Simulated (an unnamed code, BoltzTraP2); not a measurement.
# CdBr2 (invented, rutile type): band edges, effective masses and transport, part 2 of 4

Wanted: the gap, valleys, effective masses and constant-relaxation-time transport of CdBr2 (invented, rutile type).

unnamed code; DFT PBEsol, scalar-relativistic, plane waves, PAW.

So far, gap on the ground-state mesh (eV): step 2 (a first look on a coarse mesh) 0.821; step 3 (relaxing cell and atoms, k-mesh 4×4×6, smearing width 0.02 eV) 1.49. The relaxed cell has a = 6.590, c = 4.048 Å (conventional setting).

## (4) Relaxing the structure, k-mesh 4×4×8

This relaxation starts from the cell in which the run before ended, with a plane-wave basis chosen for that cell.

File input.yaml:

```yaml
crystal:
  lattice:
    - [6.5897507313, 0.0, 0.0]
    - [0.0, 6.5897507313, 0.0]
    - [0.0, 0.0, 4.04844281]
  atoms:
    - { symbol: Cd, position: [0.0, 0.0, 0.0] }
    - { symbol: Cd, position: [0.5, 0.5, 0.5] }
    - { symbol: Br, position: [0.3049783097, 0.3049783097, 0.0] }
    - { symbol: Br, position: [0.6950216903, 0.6950216903, 0.0] }
    - { symbol: Br, position: [0.8049783097, 0.1950216903, 0.5] }
    - { symbol: Br, position: [0.1950216903, 0.8049783097, 0.5] }
kpoints:
  mp_grid: { grid: [4, 4, 8] }
hamiltonian:
  xc: pbesol
scf:
  occupations: { method: gaussian, width: 0.02 }
output:
  forces: true
  stress: true
  eigenvalues: true
  write_density: true
  write_potential: true
  elf: true
  volumetric_format: npy
relax:
  adjacent_minimum: "off"
  f_tol: 0.005
  max_steps: 80
  cell: { stress_tol: 0.05 }
```

On the command line:

```console
$ dft run input.yaml --threads 4 --pin off --max-ram 9216MiB --backend cpu --events-out ev --progress --plain --runs-dir out
```

Numbers of over 12 decimals in the logs are rounded to 6 here.

What it wrote:

```text
[...]
Crystal: 6 atoms, lattice volume = 175.803 Å³
Basis set: ecut = 420 eV, 3421 PW (Γ), exchange–correlation on 90×90×60 points (8 copies of the dense FFT grid, shifted against one another)
Bands: 41, of which v1, the nominal top of the filled ones, is band 34 counted from 1 (33 counted from 0)
Symmetry: 16 space group operations
[...]
k-points: 30 of 128
[...]
cell:  # Å, volume = 175.8029 Å³
    - [6.5897507313, 0.0, 0.0]
    - [0.0, 6.5897507313, 0.0]
    - [0.0, 0.0, 4.04844281]
  atoms:
    - { symbol: Cd, position: [0.0, 0.0, 0.0] }
    - { symbol: Cd, position: [0.5, 0.5, 0.5] }
    - { symbol: Br, position: [0.3049783097, 0.3049783097, 0.0] }
    - { symbol: Br, position: [0.695022, 0.695022, 0.0] }
    - { symbol: Br, position: [0.8049783097, 0.195022, 0.5] }
    - { symbol: Br, position: [0.195022, 0.8049783097, 0.5] }
[key lines of the parts left out:]
SCF converged after 7 iterations
Free energy (F): -27318.810623 eV
Fermi energy:    4.855536 eV
P = ⅓ Tr σ = 0.0034 GPa (0.034 kbar)
```

The job ended after 2.4 s (4 threads of AMD EPYC 9R45, shared host; peak memory 0.66 GiB).

Little changed from the start: no atom moved by 0.005 Å and no cell edge by 0.1 %.

This step gave:

```yaml
free_energy: -27318.8106 eV
pressure: 0.003432 GPa
energy_per_atom: -4553.1351 eV
```

## (5) Tighter thresholds

The runs that follow take small differences, which need a base closer to rest than an ordinary relaxation gives.

Edit input.yaml of step 4 so:

```diff
@@ -17,3 +17,3 @@
 scf:
-  occupations: { method: gaussian, width: 0.02 }
+  occupations: { method: fixed }
 output:
@@ -28,4 +28,4 @@
   adjacent_minimum: "off"
-  f_tol: 0.005
-  max_steps: 80
-  cell: { stress_tol: 0.05 }
+  f_tol: 0.001
+  max_steps: 60
+  cell: { stress_tol: 0.01 }
```

What it wrote:

```text
[...]
Crystal: 6 atoms, lattice volume = 175.803 Å³
Basis set: ecut = 420 eV, 3421 PW (Γ), exchange–correlation on 90×90×60 points (8 copies of the dense FFT grid, shifted against one another)
Bands: 41, of which v1, the nominal top of the filled ones, is band 34 counted from 1 (33 counted from 0)
Symmetry: 16 space group operations
[...]
k-points: 30 of 128
[...]
SCF iter   1: F=—  HF=-27318.815530 eV  |F-HF|=—  |Δ(HF+E_count)|=         —  Δρ=3.42e-3  dr2=1.97e-2  ethr=1.77e-3  ⟨swp⟩=5.5  Hψ=4387  notcnv=0  defer=148
[...]
SCF iter   7: F=-27318.810623 eV  HF=-27318.810623 eV  |F-HF|=8.13e-9  |Δ(HF+E_count)|=   1.18e-7  Δρ=1.64e-6  dr2=8.58e-9  ethr=1.47e-10  ⟨swp⟩=18.1  Hψ=10852  notcnv=0
SCF 1 converged in 7 iterations: F = -27318.810623 eV  dr2 = 8.58e-9
[...]
relax step   1: F+E_penalty+E_count = -27318.81062305 eV  Δ(F+E_penalty+E_count) = +0.000e0 eV  max|allowed force component| = 4.006e-4 eV/Å  Δτ_max = 0.0000 Å  P = +0.003 GPa  Ω = 175.803 Å³  (7 SCF iters, dr2 threshold 1.00e-7 eV, accepted)
Crystal: 6 atoms, lattice volume = 175.822 Å³
[...]
SCF iter   5: F=-27318.810626 eV  HF=-27318.810626 eV  |F-HF|=3.64e-12  |Δ(HF+E_count)|=  4.98e-10  Δρ=2.23e-7  dr2=7.57e-11  ethr=1.00e-12  ⟨swp⟩=12.0  Hψ=8592  notcnv=0
SCF 2 converged in 5 iterations: F = -27318.810626 eV  dr2 = 7.57e-11
relax step   2: F+E_penalty+E_count = -27318.81062607 eV  Δ(F+E_penalty+E_count) = -3.022e-6 eV  max|allowed force component| = 1.643e-3 eV/Å  Δτ_max = 0.0005 Å  P = -0.002 GPa  Ω = 175.822 Å³  energy of the carried Pulay correction = -2.523e-6 eV  (5 SCF iters, dr2 threshold 3.41e-10 eV, accepted)
Crystal: 6 atoms, lattice volume = 175.837 Å³
[...]
SCF iter   5: F=-27318.810627 eV  HF=-27318.810627 eV  |F-HF|=7.28e-12  |Δ(HF+E_count)|=  7.28e-11  Δρ=9.65e-8  dr2=2.17e-11  ethr=1.00e-12  ⟨swp⟩=6.8  Hψ=6025  notcnv=0
SCF 3 converged in 5 iterations: F = -27318.810627 eV  dr2 = 2.17e-11
relax step   3: F+E_penalty+E_count = -27318.81062732 eV  Δ(F+E_penalty+E_count) = -1.254e-6 eV  max|allowed force component| = 7.185e-4 eV/Å  Δτ_max = 0.0003 Å  P = +0.000 GPa  Ω = 175.837 Å³  energy of the carried Pulay correction = -4.624e-6 eV  (5 SCF iters, dr2 threshold 1.69e-10 eV, accepted)
[...]
SCF iter   5: F=-27318.810636 eV  HF=-27318.810636 eV  |F-HF|=7.28e-12  |Δ(HF+E_count)|=  1.09e-11  Δρ=1.78e-8  dr2=1.50e-12  ethr=1.00e-12  ⟨swp⟩=15.1  Hψ=8409  notcnv=0
SCF 4 converged in 5 iterations: F = -27318.810636 eV  dr2 = 1.50e-12
relax step   4: F+E_penalty+E_count = -27318.81063585 eV  Δ(F+E_penalty+E_count) = -8.524e-6 eV  max|allowed force component| = 7.175e-4 eV/Å  Δτ_max = 0.0000 Å  P = +0.000 GPa  Ω = 175.837 Å³  stress off target by 2.72e-3 GPa  SCF on the basis re-selected at this cell (its energy is not comparable with the rows above)  (5 SCF iters)
[...]
SCF converged after 5 iterations
Free energy (F): -27318.810636 eV
[...]
Internal energy: -27318.810636 eV  (E = F + TS)
E sigma→0 (E₀):  -27318.810636 eV
Fermi energy:    4.106926 eV
[...]
--- Forces (eV/Å), atoms counted from 1 ---
  atom   1  Cd     0.00000000    -0.00000000     0.00000000
  atom   2  Cd     0.00000000     0.00000000     0.00000000
  atom   3  Br     0.00071750     0.00071750     0.00000000
  atom   4  Br    -0.00071750    -0.00071750     0.00000000
  atom   5  Br     0.00071750    -0.00071750     0.00000000
  atom   6  Br    -0.00071750     0.00071750     0.00000000
  max |Σ_I F_I| component: 6.94e-18 eV/Å
--- Stress (GPa, compression-positive) ---
        0.001820       0.000000       0.000000
        0.000000       0.001820       0.000000
        0.000000       0.000000      -0.002722
  P = ⅓ Tr σ = 0.0003 GPa (0.003 kbar)
--- Band table (eV; the first three rows and the last of 30) ---
  k-point 0: bands = [... 30 lower, 3.7092, 3.7822, 3.7822, 4.1069, 5.6012, 8.8397, 9.4317, 9.4317, ... 3 higher]
  k-point 1: bands = [... 30 lower, 3.3049, 3.8027, 3.8027, 4.0279, 6.1675, 9.1196, 9.9608, 9.9608, ... 3 higher]
  k-point 2: bands = [... 30 lower, 2.6997, 3.7151, 3.7151, 3.8012, 6.9421, 9.2820, 10.2217, 11.0403, ... 3 higher]
  k-point 29: bands = [... 30 lower, 3.4463, 3.4463, 3.4941, 3.4941, 7.1715, 7.1715, 10.6401, 10.6401, ... 3 higher]
--- Relaxed structure (3 steps of the walk, 3 accepted, 1 SCFs on fresh bases) ---
[...]
cell:  # Å, volume = 175.8369 Å³
    - [6.592089, 0.0, 0.0]
    - [0.0, 6.592089, 0.0]
    - [0.0, 0.0, 4.046354]
  atoms:
    - { symbol: Cd, position: [0, 0, 0.0] }
    - { symbol: Cd, position: [0.5, 0.5, 0.5] }
    - { symbol: Br, position: [0.304956, 0.304956, 0.0] }
    - { symbol: Br, position: [0.695044, 0.695044, 0.0] }
    - { symbol: Br, position: [0.804956, 0.195044, 0.5] }
    - { symbol: Br, position: [0.195044, 0.804956, 0.5] }
```

The job ended after 4.1 s (4 threads; peak memory 0.65 GiB).

Little changed from the start: no atom moved by 0.005 Å and no cell edge by 0.1 %.

This step gave:

| Quantity | Value |
| --- | --- |
| pressure | 3.06e-4 GPa |
| volume per atom | 29.31 Å³ |
| gap on the ground-state mesh | 1.494 eV |
| direct gap on the ground-state mesh | 1.494 eV |

Valence density in the ab plane at fractional z = 0.000, with atoms of Cd and Br within 0.2 Å of it. It is the smooth field of the valence electrons, not physical close to the nuclei.

Values in e/Å³, 10 rows by 16 columns, each cell a mean:
```
12  4  1  0  0  0  0  0  0  0  0  0  0  0  2  9
 1  0  0  0  0  0  0  0  0  0  1  1  1  0  0  0
 0  0  0  0  0  0  0  0  0  1  1  1  1  1  0  0
 0  0  0  0  0  0  0  0  0  1  1  1  1  1  0  0
 0  0  0  0  0  0  0  0  0  0  0  1  0  0  0  0
 0  0  0  0  1  1  1  0  0  0  0  0  0  0  0  0
 0  0  0  1  1  1  1  1  0  0  0  0  0  0  0  0
 0  0  0  1  1  1  1  0  0  0  0  0  0  0  0  0
 2  1  0  0  0  0  0  0  0  0  0  0  0  0  0  1
18  7  1  0  0  0  0  0  0  0  0  0  0  0  3 13
```
Columns run along a (6.6 Å), rows up along b (6.6 Å). Atoms in or near the plane, at fractional coordinates: Cd at (0.00, 0.00), Br at (0.30, 0.30), Br at (0.70, 0.70).

Electrostatic potential energy in the ab plane at fractional z = 0.000, with atoms of Cd and Br within 0.2 Å of it. With pseudopotentials it is smooth inside the atoms' cores, unlike the true potential.

Ten even steps from '0' (-67 eV) to '9' (11 eV), each cell a mean:
```
557899999999999865
668999999999999876
789999999998889988
999999999985337999
999999999971003899
999999999960003899
999999999973015899
999999999997678999
999999999999999999
999988899999999999
999853379999999999
999610038999999999
999600038999999999
999730158999999999
899876689999999998
678999999999999987
567999999999999865
456899999999999765
```
Columns run along a (6.6 Å; values clipped at the 3rd and 97th percentile), rows up along b (6.6 Å). Atoms in or near the plane, at fractional coordinates: Cd at (0.00, 0.00), Br at (0.30, 0.30), Br at (0.70, 0.70).

ELF in the ab plane at fractional z = 0.000, with atoms of Cd and Br within 0.2 Å of it. It is the smooth field of the valence electrons, not physical close to the nuclei.

Ten even steps from '_' (0.01) to '@' (0.88), each cell a mean:
```
%%**--..____________..::::....::==##
++==::..__________--**####++--..--==
::....__________..**@@@@@@@@##--..::
..______________--%%@@@@##%%@@##--..
________________==%%@@**..::%%@@++..
________________--%%@@==__..##@@##::
________________::**%%##==**@@@@##::
________..::..____--**%%@@@@@@@@**..
____::++****++--....--**%%%%%%**--__
__::**%%@@@@%%##--..__::--==--..____
__==%%@@@@%%%%%%##--________________
__++@@@@**__..%%%%++..______________
__==%%@@==____%%@@**::______________
__::**@@%%==**@@@@**..______________
....--##@@@@@@@@%%++____________....
==--..--**%%@@%%**::__________..::--
**++--..::==++==::____________..==**
@@**==..____________________..::++%%
```
Columns run along a (6.6 Å), rows up along b (6.6 Å). Atoms in or near the plane, at fractional coordinates: Cd at (0.00, 0.00), Br at (0.30, 0.30), Br at (0.70, 0.70).

## (6) Bands over the whole zone

Transport needs the bands over the whole zone. They are solved at fixed density on 8×8×12 points, with empty bands.

File input.yaml:

```yaml
crystal:
  lattice:
    - [6.592088618, 0.0, 0.0]
    - [0.0, 6.592088618, 0.0]
    - [0.0, 0.0, 4.0463538618]
  atoms:
    - { symbol: Cd, position: [0.0, 0.0, 0.0] }
    - { symbol: Cd, position: [0.5, 0.5, 0.5] }
    - { symbol: Br, position: [0.3049556482, 0.3049556482, 0.0] }
    - { symbol: Br, position: [0.6950443518, 0.6950443518, 0.0] }
    - { symbol: Br, position: [0.8049556482, 0.1950443518, 0.5] }
    - { symbol: Br, position: [0.1950443518, 0.8049556482, 0.5] }
kpoints:
  mp_grid: { grid: [4, 4, 8] }
  band_path:
    path:
      - [[0.0, 0.0, 0.0], [0.0, 0.5, 0.0], [0.5, 0.5, 0.0], [0.0, 0.0, 0.0], [0.0, 0.0, 0.5], [0.0, 0.5, 0.5], [0.5, 0.5, 0.5], [0.0, 0.0, 0.5]]
      - [[0.0, 0.5, 0.0], [0.0, 0.5, 0.5]]
      - [[0.5, 0.5, 0.0], [0.5, 0.5, 0.5]]
    npoints: 8
hamiltonian:
  xc: pbesol
scf:
  occupations: { method: gaussian, width: 0.01 }
  n_extra_bands: 12
output:
  eigenvalues: true
  boltztrap: { nscf_kmesh: [8, 8, 12] }
checkpoint:
  read: start.run
  write: ck
  compress: false
  write_wavefunctions: false
  write_every: 100000
```

What it wrote:

```text
Warning: checkpoint.read: basis.xc_grid differs: saved 2, current 1 (points along each axis for each point of the dense box; where the key is left out runs that use forces, runs that use the stress, dielectric runs by a finite field, finite-displacement phonons, runs of phonons.displacement_patterns under a GGA or a meta-GGA, phonons by method: dfpt, dielectric runs by the response, runs on support functions, runs on [...]
[...]
Crystal: 6 atoms, lattice volume = 175.837 Å³
Basis set: ecut = 420 eV, 3421 PW (Γ)
Bands: 46, of which v1, the nominal top of the filled ones, is band 34 counted from 1 (33 counted from 0)
Symmetry: 16 space group operations
[...]
k-points: 30 of 128
[...]
SCF iter   3: F=-27318.810764 eV  HF=-27318.810764 eV  |F-HF|=4.11e-10  |Δ(HF+E_count)|=  2.00e-10  Δρ=6.84e-7  dr2=7.66e-10  ethr=2.17e-12  ⟨swp⟩=1.0  Hψ=2880  notcnv=0
SCF 1 converged in 3 iterations: F = -27318.810764 eV  dr2 = 7.66e-10
[...]
NSCF: frozen V_eff on 75 k-points
[...]
SCF converged after 3 iterations
Free energy (F): -27318.810764 eV
[...]
Internal energy: -27318.810764 eV  (E = F + TS)
E sigma→0 (E₀):  -27318.810764 eV
Fermi energy:    4.854095 eV
[...]
--- Band table (eV; the first three rows and the last of 30) ---
  k-point 0: bands = [... 30 lower, 3.7092, 3.7822, 3.7822, 4.1069, 5.6013, 8.8398, 9.4318, 9.4318, ... 8 higher]
  k-point 1: bands = [... 30 lower, 3.3049, 3.8027, 3.8027, 4.0279, 6.1675, 9.1196, 9.9609, 9.9609, ... 8 higher]
  k-point 2: bands = [... 30 lower, 2.6997, 3.7151, 3.7151, 3.8012, 6.9421, 9.2820, 10.2218, 11.0404, ... 8 higher]
  k-point 29: bands = [... 30 lower, 3.4463, 3.4463, 3.4941, 3.4941, 7.1716, 7.1716, 10.6401, 10.6401, ... 8 higher]
```

Run time: 4 s. Hardware: 4 threads; peak memory 0.75 GiB; 15 s of CPU time.

Numbers from this step:

```yaml
free_energy: -27318.8108 eV
```

The electronic bands at the labelled points (eV, zero at the Fermi level of the run; v1 is the highest filled band, c1 the lowest empty one):

| point | v4 | v3 | v2 | v1 | c1 | c2 | c3 | c4 |
| --- | --- | --- | --- | --- | --- | --- | --- | --- |
| Γ | -1.15 | -1.07 | -1.07 | -0.75 | 0.75 | 3.99 | 4.58 | 4.58 |
| halfway | -1.12 | -1.06 | -1.04 | -0.93 | 1.42 | 3.68 | 4.74 | 4.78 |
| X | -1.07 | -1.07 | -1.04 | -1.04 | 2.68 | 2.68 | 5.08 | 5.08 |
| halfway | -1.27 | -1.27 | -1.07 | -1.07 | 2.86 | 2.86 | 5.31 | 5.31 |
| M | -1.50 | -1.50 | -1.11 | -1.11 | 3.03 | 3.03 | 5.56 | 5.56 |
| halfway | -1.29 | -1.09 | -1.07 | -1.04 | 1.94 | 3.48 | 4.91 | 5.13 |
| Γ | -1.15 | -1.07 | -1.07 | -0.75 | 0.75 | 3.99 | 4.58 | 4.58 |
| halfway | -2.15 | -1.14 | -1.14 | -1.05 | 2.09 | 4.43 | 5.37 | 6.19 |
| Z | -1.78 | -1.78 | -1.58 | -1.58 | 3.13 | 3.13 | 6.79 | 6.79 |
| halfway | -1.63 | -1.63 | -1.34 | -1.34 | 3.23 | 3.23 | 5.48 | 5.48 |
| R | -1.50 | -1.50 | -0.94 | -0.94 | 3.35 | 3.35 | 4.77 | 4.77 |
| halfway | -1.45 | -1.45 | -1.22 | -1.22 | 2.71 | 2.71 | 5.53 | 5.53 |
| A | -1.41 | -1.41 | -1.36 | -1.36 | 2.32 | 2.32 | 5.79 | 5.79 |
| halfway | -1.56 | -1.55 | -1.50 | -1.05 | 2.83 | 3.16 | 5.00 | 6.41 |
| Z | -1.78 | -1.78 | -1.58 | -1.58 | 3.13 | 3.13 | 6.79 | 6.79 |
| jump to X | -1.07 | -1.07 | -1.04 | -1.04 | 2.68 | 2.68 | 5.08 | 5.08 |
| halfway | -1.30 | -1.30 | -1.21 | -1.21 | 3.25 | 3.25 | 5.40 | 5.40 |
| R | -1.50 | -1.50 | -0.94 | -0.94 | 3.35 | 3.35 | 4.77 | 4.77 |
| jump to M | -1.50 | -1.50 | -1.11 | -1.11 | 3.03 | 3.03 | 5.56 | 5.56 |
| halfway | -1.46 | -1.46 | -1.11 | -1.11 | 2.94 | 2.94 | 6.42 | 6.42 |
| A | -1.41 | -1.41 | -1.36 | -1.36 | 2.32 | 2.32 | 5.79 | 5.79 |

On this path the gap is direct, 1.49 eV, with the valence top at Γ and the conduction bottom at Γ.

## (7) Effective masses

Central differences along 13 directions give the curvature at each extremum. Two step lengths are used, which the caption names.

input.yaml, the sections that differ from step 6:

```yaml
kpoints:
  mp_grid: { grid: [4, 4, 8] }
output:
  eigenvalues: true
  eigenstates:
    kpoints:
      - [0.0, 0.0, 0.0]
      - [0.008393308, 0.0, 0.0]
      - [0.0, 0.008393308, 0.0]
      - [0.0, 0.0, 0.005151978]
      - [0.005934965, 0.005934965, 0.0]
      - [0.005934965, -0.005934965, 0.0]
      - [0.005934965, 0.0, 0.003642998]
      - [0.005934965, 0.0, -0.003642998]
      [... 151 more points cut here ...]
# crystal, hamiltonian, scf, checkpoint: as in step 6
```

What it wrote:

```text
[...]
Crystal: 6 atoms, lattice volume = 175.837 Å³
Basis set: ecut = 420 eV, 3421 PW (Γ)
Bands: 46, of which v1, the nominal top of the filled ones, is band 34 counted from 1 (33 counted from 0)
Symmetry: 16 space group operations
[...]
k-points: 30 of 128
[...]
SCF iter   3: F=-27318.810764 eV  HF=-27318.810764 eV  |F-HF|=4.11e-10  |Δ(HF+E_count)|=  2.00e-10  Δρ=6.84e-7  dr2=7.66e-10  ethr=2.17e-12  ⟨swp⟩=1.0  Hψ=2880  notcnv=0
SCF 1 converged in 3 iterations: F = -27318.810764 eV  dr2 = 7.66e-10
[...]
SCF converged after 3 iterations
Free energy (F): -27318.810764 eV
[...]
Internal energy: -27318.810764 eV  (E = F + TS)
E sigma→0 (E₀):  -27318.810764 eV
Fermi energy:    4.854095 eV
[...]
--- Band table (eV; the first three rows and the last of 30) ---
  k-point 0: bands = [... 30 lower, 3.7092, 3.7822, 3.7822, 4.1069, 5.6013, 8.8398, 9.4318, 9.4318, ... 8 higher]
  k-point 1: bands = [... 30 lower, 3.3049, 3.8027, 3.8027, 4.0279, 6.1675, 9.1196, 9.9609, 9.9609, ... 8 higher]
  k-point 2: bands = [... 30 lower, 2.6997, 3.7151, 3.7151, 3.8012, 6.9421, 9.2820, 10.2218, 11.0404, ... 8 higher]
  k-point 29: bands = [... 30 lower, 3.4463, 3.4463, 3.4941, 3.4941, 7.1716, 7.1716, 10.6401, 10.6401, ... 8 higher]
```

Elapsed: 4.4 s, on 4 threads; peak memory 0.88 GiB; 17 s of CPU time.

Numbers from this step:

```
gap                             : 1.494 eV
least direct gap at the extrema : 1.494 eV
```

Principal masses from central differences at 0.008 and 0.03 1/Å; none where several bands meet, where no mass tensor could be fitted or where the gap at the point is too small for a parabola. Band extrema:

| band | point | k1 | k2 | k3 | valleys in the zone | degeneracy | E - E_VBM (eV) | direct gap there (eV) | m1 (m_e) | m2 (m_e) | m3 (m_e) | DOS mass of one valley (m_e) | conductivity mass (m_e) | non-parabolicity (1/eV) |
| --- | --- | --- | --- | --- | --- | --- | --- | --- | --- | --- | --- | --- | --- | --- |
| conduction | Γ | 0 | 0 | 0 | 1 | 1 | 1.494 | 1.494 | 0.188 | 0.258 | 0.258 | 0.232 | 0.229 | - |
| valence | Γ | 0 | 0 | 0 | 1 | 1 | 0 | 1.494 | 1.08 | 1.08 | 1.82 | 1.28 | 1.25 | - |
| valence | R | 0 | -0.5 | -0.5 | 2 | 2 | -0.1973 | 4.295 | - | - | - | - | - | - |

Cartesian directions of the cell. Directional masses, by row:

| band | point | branch from the edge | offset from the edge (eV) | m along 100 (m_e) | m along 010 (m_e) | m along 001 (m_e) | m along 110 (m_e) | m along 101 (m_e) | m along 011 (m_e) | m along 111 (m_e) |
| --- | --- | --- | --- | --- | --- | --- | --- | --- | --- | --- |
| conduction | Γ | 1 | 0 | 0.258 | 0.258 | 0.188 | 0.258 | 0.217 | 0.217 | 0.229 |
| valence | Γ | 1 | 0 | 1.07 | 1.07 | 1.8 | 1.08 | 1.36 | 1.36 | 1.25 |
| valence | R | 1 | 0 | 0.748 | 0.455 | 1.57 | 2.31 | 1.01 | 2.63 | 3.79 |
| valence | R | 2 | 0 | 0.748 | 0.455 | 1.57 | 0.323 | 1.01 | 0.407 | 0.397 |

Band alignment, in eV, zero at the valence-band maximum:

|  | energy (eV) |
| --- | --- |
| conduction Γ | 1.49 |
| valence Γ | 0.00 |
| valence R | -0.20 |
| valence R | -0.20 |

The refined gap is 1.494 eV, within a few meV of the value on the ground-state mesh.

(Part 2 of 4 ends here.)

[Launcher and loader lines and one remark on files are left out of these logs.]

[Logs are printed without paths, hosts, clocks, repeated set-up lines and the standing remarks that a program may print on its own settings, such as how far it seeks lower states.]

[Hosts, paths, dates, database ids (printed as entryN), source tags and the programs' standing remarks are cut or masked in the printed files.]
